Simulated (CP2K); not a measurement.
# Core excitations of methylamine, part 2 of 3

Wanted: line positions and strengths at the C K and N K edges of methylamine.

CP2K 2026.2; core excitations of methylamine by linear-response TDDFT with core-valence separation.

So far. Step 2 (Geometry): The optimisation converged. Bond lengths (Å): C1–N2 1.471, C–H 1.098 to 1.106, N–H 1.021. Step 4 (GW2X correction, C K edge): Against PBEh(45%) in aug-cc-pVTZ, the leading line moves by +5.40 eV, to 289.17 eV.

**6. GW2X correction, N K edge**

Level of this step: core excitations by linear-response TDDFT with core-valence separation, all-electron GAPW, PBEh(45%), GW2X correction of the core level (CP2K).

Changed: GW2X switched on. The orbitals of the earlier run with this functional and basis are copied in, so most of the SCF is skipped.

File run.inp:

```
&GLOBAL
  PROJECT mol
  RUN_TYPE ENERGY
  PRINT_LEVEL LOW
  PREFERRED_DIAG_LIBRARY SCALAPACK
&END GLOBAL
&FORCE_EVAL
  &DFT
    BASIS_SET_FILE_NAME EMSL_BASIS_SETS
    POTENTIAL_FILE_NAME POTENTIAL
    AUTO_BASIS RI_XAS MEDIUM
    CHARGE 0
    &MGRID
      CUTOFF 300
      REL_CUTOFF 50
      NGRIDS 5
    &END MGRID
    &QS
      METHOD GAPW
    &END QS
    &POISSON
      PERIODIC NONE
      PSOLVER WAVELET
    &END POISSON
    &SCF
      SCF_GUESS RESTART
      EPS_SCF 1.0E-07
      MAX_SCF 60
    &END SCF
    &XC
      &XC_FUNCTIONAL
        &HYB_GGA_XC_PBEH
          _BETA 0.45
        &END HYB_GGA_XC_PBEH
      &END XC_FUNCTIONAL
      &HF
        FRACTION 0.45
        &MEMORY
          MAX_MEMORY 3000
        &END MEMORY
      &END HF
    &END XC
    &XAS_TDP
      &DONOR_STATES
        DEFINE_EXCITED BY_INDEX
        ATOM_LIST 2
        STATE_TYPES 1s
        N_SEARCH 2
        LOCALIZE
      &END DONOR_STATES
      TAMM_DANCOFF T
      N_EXCITED 30
      GRID N 150 200
      &KERNEL
        RI_REGION 3
        &XC_FUNCTIONAL
          &HYB_GGA_XC_PBEH
            _BETA 0.45
          &END HYB_GGA_XC_PBEH
        &END XC_FUNCTIONAL
        &EXACT_EXCHANGE
          FRACTION 0.45
        &END EXACT_EXCHANGE
      &END KERNEL
      &GW2X
      &END GW2X
    &END XAS_TDP
    &LOCALIZE
    &END LOCALIZE
  &END DFT
  &SUBSYS
    &CELL
      ABC 11 11 11
      PERIODIC NONE
    &END CELL
    &TOPOLOGY
      &CENTER_COORDINATES
      &END CENTER_COORDINATES
    &END TOPOLOGY
    &COORD
      C    -0.568145    0.092874   -0.004130
      N     0.858226   -0.077763   -0.322048
      H    -1.155618   -0.623035   -0.594607
      H    -0.888325    1.099102   -0.306204
      H    -0.837436   -0.044261    1.059647
      H     1.168245   -1.015741   -0.063639
      H     1.423053    0.568825    0.230981
    &END COORD
    &KIND C
      BASIS_SET aug-cc-pVTZ
      POTENTIAL ALL
    &END KIND
    &KIND N
      BASIS_SET aug-cc-pVTZ
      POTENTIAL ALL
    &END KIND
    &KIND H
      BASIS_SET aug-cc-pVTZ
      POTENTIAL ALL
    &END KIND
  &END SUBSYS
&END FORCE_EVAL
```

Command:

```console
> OMP_NUM_THREADS=2 cp2k.psmp -i run.inp -o run.out
```

Numbers of over 12 decimals in the logs are rounded to 6 here.

The log of the run:

```text
 [... SCF ...]
 Total energy:                                               -95.789978
 [...]
  # Start of calculations for donor state of type 1s for atom   2 of kind N
    The following localized MO(s) have been associated with the donor state(s)
    based on the overlap with the components of a minimal STO basis:
                                             Spin   MO index     overlap(sum)
                                                1          1          1.00131
[...]
4                        0.000010
      Final GW2X shift for this donor MO (eV):   4.205858
    Calculations done:
    First singlet XAS excitation energy (eV):                401.222109
    Ionization potentials for XPS (GW2X):                    403.822206
  !===========================================================================!
  !     End of TDDFPT driven X-rays absorption spectroscopy calculations      !
  !===========================================================================!
 ENERGY| Total FORCE_EVAL ( QS ) energy [hartree]            -95.249277
```

It took 20 s on 2 threads of Arm Neoverse V2, shared host; peak memory 2.4 GiB.

The closing ENERGY line (-95.249 Ha) differs from the SCF total energy (-95.790 Ha); it is printed after the GW2X step and isn't used here.

Against PBEh(45%) in aug-cc-pVTZ, the leading line moves by +4.20 eV, to 401.22 eV.

```csv
atom,GW2X shift (eV),core ionisation energy (eV),leading line (eV),term value (eV)
N2,4.21,403.82,401.22,2.60
```

**7. Another functional, C K edge**

Changed: functional from PBEh(45%) to BHandHLYP.

File run.inp:

```
&GLOBAL
  PROJECT mol
  RUN_TYPE ENERGY
  PRINT_LEVEL LOW
  PREFERRED_DIAG_LIBRARY SCALAPACK
&END GLOBAL
&FORCE_EVAL
  &DFT
    BASIS_SET_FILE_NAME EMSL_BASIS_SETS
    POTENTIAL_FILE_NAME POTENTIAL
    AUTO_BASIS RI_XAS MEDIUM
    CHARGE 0
    &MGRID
      CUTOFF 300
      REL_CUTOFF 50
      NGRIDS 5
    &END MGRID
    &QS
      METHOD GAPW
    &END QS
    &POISSON
      PERIODIC NONE
      PSOLVER WAVELET
    &END POISSON
    &SCF
      SCF_GUESS ATOMIC
      EPS_SCF 1.0E-07
      MAX_SCF 60
    &END SCF
    &XC
      &XC_FUNCTIONAL
        &HYB_GGA_XC_BHANDHLYP
        &END HYB_GGA_XC_BHANDHLYP
      &END XC_FUNCTIONAL
      &HF
        FRACTION 0.5
        &MEMORY
          MAX_MEMORY 3000
        &END MEMORY
      &END HF
    &END XC
    &XAS_TDP
      &DONOR_STATES
        DEFINE_EXCITED BY_INDEX
        ATOM_LIST 1
        STATE_TYPES 1s
        N_SEARCH 2
        LOCALIZE
      &END DONOR_STATES
      TAMM_DANCOFF T
      N_EXCITED 30
      GRID C 150 200
      &KERNEL
        RI_REGION 3
        &XC_FUNCTIONAL
          &HYB_GGA_XC_BHANDHLYP
          &END HYB_GGA_XC_BHANDHLYP
        &END XC_FUNCTIONAL
        &EXACT_EXCHANGE
          FRACTION 0.5
        &END EXACT_EXCHANGE
      &END KERNEL
    &END XAS_TDP
    &LOCALIZE
    &END LOCALIZE
  &END DFT
  &SUBSYS
    &CELL
      ABC 11 11 11
      PERIODIC NONE
    &END CELL
    &TOPOLOGY
      &CENTER_COORDINATES
      &END CENTER_COORDINATES
    &END TOPOLOGY
    &COORD
      C    -0.568145    0.092874   -0.004130
      N     0.858226   -0.077763   -0.322048
      H    -1.155618   -0.623035   -0.594607
      H    -0.888325    1.099102   -0.306204
      H    -0.837436   -0.044261    1.059647
      H     1.168245   -1.015741   -0.063639
      H     1.423053    0.568825    0.230981
    &END COORD
    &KIND C
      BASIS_SET aug-cc-pVTZ
      POTENTIAL ALL
    &END KIND
    &KIND N
      BASIS_SET aug-cc-pVTZ
      POTENTIAL ALL
    &END KIND
    &KIND H
      BASIS_SET aug-cc-pVTZ
      POTENTIAL ALL
    &END KIND
  &END SUBSYS
&END FORCE_EVAL
```

The log of the run:

```text
 [... SCF ...]
 Total energy:                                               -95.833350
 [...]
  # Start of calculations for donor state of type 1s for atom   1 of kind C
    The following localized MO(s) have been associated with the donor state(s)
    based on the overlap with the components of a minimal STO basis:
                                             Spin   MO index     overlap(sum)
                                                1          2          0.99790
    The next best overlap for spin 1 is 0.00000 for MO with index    1
    Mulliken population analysis retricted to the associated MO(s) yields:
                                                  Spin  MO index     charge
                                                     1         2      0.998
    Calculations done:
    First singlet XAS excitation energy (eV):                285.770534
  !===========================================================================!
  !     End of TDDFPT driven X-rays absorption spectroscopy calculations      !
  !===========================================================================!
 ENERGY| Total FORCE_EVAL ( QS ) energy [hartree]            -95.833350
```

Elapsed: 43 s, on 2 threads; peak memory 2.2 GiB; 78 s of CPU time.

Against PBEh(45%) in aug-cc-pVTZ, the leading line moves by +2.00 eV, to 285.77 eV; the strength of C1's goes from 0.0090 to 0.0105. The next line of C1 over the strength cut lies 0.88 eV higher, against 0.96.

**8. Another functional, N K edge**

Changed: functional from PBEh(45%) to PBE.

File run.inp:

```
&GLOBAL
  PROJECT mol
  RUN_TYPE ENERGY
  PRINT_LEVEL LOW
  PREFERRED_DIAG_LIBRARY SCALAPACK
&END GLOBAL
&FORCE_EVAL
  &DFT
    BASIS_SET_FILE_NAME EMSL_BASIS_SETS
    POTENTIAL_FILE_NAME POTENTIAL
    AUTO_BASIS RI_XAS MEDIUM
    CHARGE 0
    &MGRID
      CUTOFF 300
      REL_CUTOFF 50
      NGRIDS 5
    &END MGRID
    &QS
      METHOD GAPW
    &END QS
    &POISSON
      PERIODIC NONE
      PSOLVER WAVELET
    &END POISSON
    &SCF
      SCF_GUESS ATOMIC
      EPS_SCF 1.0E-07
      MAX_SCF 60
    &END SCF
    &XC
      &XC_FUNCTIONAL
        &PBE
        &END PBE
      &END XC_FUNCTIONAL
    &END XC
    &XAS_TDP
      &DONOR_STATES
        DEFINE_EXCITED BY_INDEX
        ATOM_LIST 2
        STATE_TYPES 1s
        N_SEARCH 2
        LOCALIZE
      &END DONOR_STATES
      TAMM_DANCOFF T
      N_EXCITED 30
      GRID N 150 200
      &KERNEL
        RI_REGION 3
        &XC_FUNCTIONAL
          &PBE
          &END PBE
        &END XC_FUNCTIONAL
      &END KERNEL
    &END XAS_TDP
    &LOCALIZE
    &END LOCALIZE
  &END DFT
  &SUBSYS
    &CELL
      ABC 11 11 11
      PERIODIC NONE
    &END CELL
    &TOPOLOGY
      &CENTER_COORDINATES
      &END CENTER_COORDINATES
    &END TOPOLOGY
    &COORD
      C    -0.568145    0.092874   -0.004130
      N     0.858226   -0.077763   -0.322048
      H    -1.155618   -0.623035   -0.594607
      H    -0.888325    1.099102   -0.306204
      H    -0.837436   -0.044261    1.059647
      H     1.168245   -1.015741   -0.063639
      H     1.423053    0.568825    0.230981
    &END COORD
    &KIND C
      BASIS_SET aug-cc-pVTZ
      POTENTIAL ALL
    &END KIND
    &KIND N
      BASIS_SET aug-cc-pVTZ
      POTENTIAL ALL
    &END KIND
    &KIND H
      BASIS_SET aug-cc-pVTZ
      POTENTIAL ALL
    &END KIND
  &END SUBSYS
&END FORCE_EVAL
```

The log of the run:

```text
 [... SCF ...]
 Total energy:                                               -95.766563
 [...]
  # Start of calculations for donor state of type 1s for atom   2 of kind N
    The following localized MO(s) have been associated with the donor state(s)
    based on the overlap with the components of a minimal STO basis:
                                             Spin   MO index     overlap(sum)
                                                1          1          1.00328
    The next best overlap for spin 1 is 0.00000 for MO with index    1
    Mulliken population analysis retricted to the associated MO(s) yields:
                                                  Spin  MO index     charge
                                                     1         1      1.004
    Calculations done:
    First singlet XAS excitation energy (eV):                379.660253
  !===========================================================================!
  !     End of TDDFPT driven X-rays absorption spectroscopy calculations      !
  !===========================================================================!
 ENERGY| Total FORCE_EVAL ( QS ) energy [hartree]            -95.766563
```

Run time: 17 s. Hardware: 2 threads; peak memory 1 GiB; 29 s of CPU time.

Against PBEh(45%) in aug-cc-pVTZ, the leading line moves by -17.36 eV, to 379.66 eV; the strength of N2's goes from 0.0086 to 0.0017, so the two may not be the same state. The next line of N2 over the strength cut lies 0.86 eV higher, against 0.97.

**9. GW2X on another functional, C K edge**

Changed: functional from PBEh(45%) to BHandHLYP and GW2X switched on. The orbitals of the earlier run with this functional and basis are copied in, so most of the SCF is skipped.

File run.inp:

```
&GLOBAL
  PROJECT mol
  RUN_TYPE ENERGY
  PRINT_LEVEL LOW
  PREFERRED_DIAG_LIBRARY SCALAPACK
&END GLOBAL
&FORCE_EVAL
  &DFT
    BASIS_SET_FILE_NAME EMSL_BASIS_SETS
    POTENTIAL_FILE_NAME POTENTIAL
    AUTO_BASIS RI_XAS MEDIUM
    CHARGE 0
    &MGRID
      CUTOFF 300
      REL_CUTOFF 50
      NGRIDS 5
    &END MGRID
    &QS
      METHOD GAPW
    &END QS
    &POISSON
      PERIODIC NONE
      PSOLVER WAVELET
    &END POISSON
    &SCF
      SCF_GUESS RESTART
      EPS_SCF 1.0E-07
      MAX_SCF 60
    &END SCF
    &XC
      &XC_FUNCTIONAL
        &HYB_GGA_XC_BHANDHLYP
        &END HYB_GGA_XC_BHANDHLYP
      &END XC_FUNCTIONAL
      &HF
        FRACTION 0.5
        &MEMORY
          MAX_MEMORY 3000
        &END MEMORY
      &END HF
    &END XC
    &XAS_TDP
      &DONOR_STATES
        DEFINE_EXCITED BY_INDEX
        ATOM_LIST 1
        STATE_TYPES 1s
        N_SEARCH 2
        LOCALIZE
      &END DONOR_STATES
      TAMM_DANCOFF T
      N_EXCITED 30
      GRID C 150 200
      &KERNEL
        RI_REGION 3
        &XC_FUNCTIONAL
          &HYB_GGA_XC_BHANDHLYP
          &END HYB_GGA_XC_BHANDHLYP
        &END XC_FUNCTIONAL
        &EXACT_EXCHANGE
          FRACTION 0.5
        &END EXACT_EXCHANGE
      &END KERNEL
      &GW2X
      &END GW2X
    &END XAS_TDP
    &LOCALIZE
    &END LOCALIZE
  &END DFT
  &SUBSYS
    &CELL
      ABC 11 11 11
      PERIODIC NONE
    &END CELL
    &TOPOLOGY
      &CENTER_COORDINATES
      &END CENTER_COORDINATES
    &END TOPOLOGY
    &COORD
      C    -0.568145    0.092874   -0.004130
      N     0.858226   -0.077763   -0.322048
      H    -1.155618   -0.623035   -0.594607
      H    -0.888325    1.099102   -0.306204
      H    -0.837436   -0.044261    1.059647
      H     1.168245   -1.015741   -0.063639
      H     1.423053    0.568825    0.230981
    &END COORD
    &KIND C
      BASIS_SET aug-cc-pVTZ
      POTENTIAL ALL
    &END KIND
    &KIND N
      BASIS_SET aug-cc-pVTZ
      POTENTIAL ALL
    &END KIND
    &KIND H
      BASIS_SET aug-cc-pVTZ
      POTENTIAL ALL
    &END KIND
  &END SUBSYS
&END FORCE_EVAL
```

The log of the run:

```text
 [... SCF ...]
 Total energy:                                               -95.833350
 [...]
  # Start of calculations for donor state of type 1s for atom   1 of kind C
    The following localized MO(s) have been associated with the donor state(s)
    based on the overlap with the components of a minimal STO basis:
                                             Spin   MO index     overlap(sum)
                                                1          2          0.99790
[...]
4                        0.000000
      Final GW2X shift for this donor MO (eV):   2.913094
    Calculations done:
    First singlet XAS excitation energy (eV):                288.683625
    Ionization potentials for XPS (GW2X):                    291.361737
  !===========================================================================!
  !     End of TDDFPT driven X-rays absorption spectroscopy calculations      !
  !===========================================================================!
 ENERGY| Total FORCE_EVAL ( QS ) energy [hartree]            -95.248259
```

The job ended after 19 s (2 threads; peak memory 2.4 GiB).

The closing ENERGY line (-95.248 Ha) differs from the SCF total energy (-95.833 Ha); it is printed after the GW2X step and isn't used here.

Against PBEh(45%) in aug-cc-pVTZ, the leading line moves by +4.91 eV, to 288.68 eV. The next line of C1 over the strength cut lies 0.89 eV higher, against 0.96.

```
atom  GW2X shift (eV)  core ionisation energy (eV)  leading line (eV)  term value (eV)
  C1             2.91                       291.36             288.68             2.68
```

(Part 2 of 3 ends here.)

[Banner, clock and machine lines of the logs are left out without a mark of their own.]

[Logs are printed without paths, hosts, clocks, repeated set-up lines and the standing remarks that a program may print on its own settings, such as how far it seeks lower states.]

[Hosts, paths, dates, database ids (printed as entryN), source tags and the programs' standing remarks are cut or masked in the printed files.]
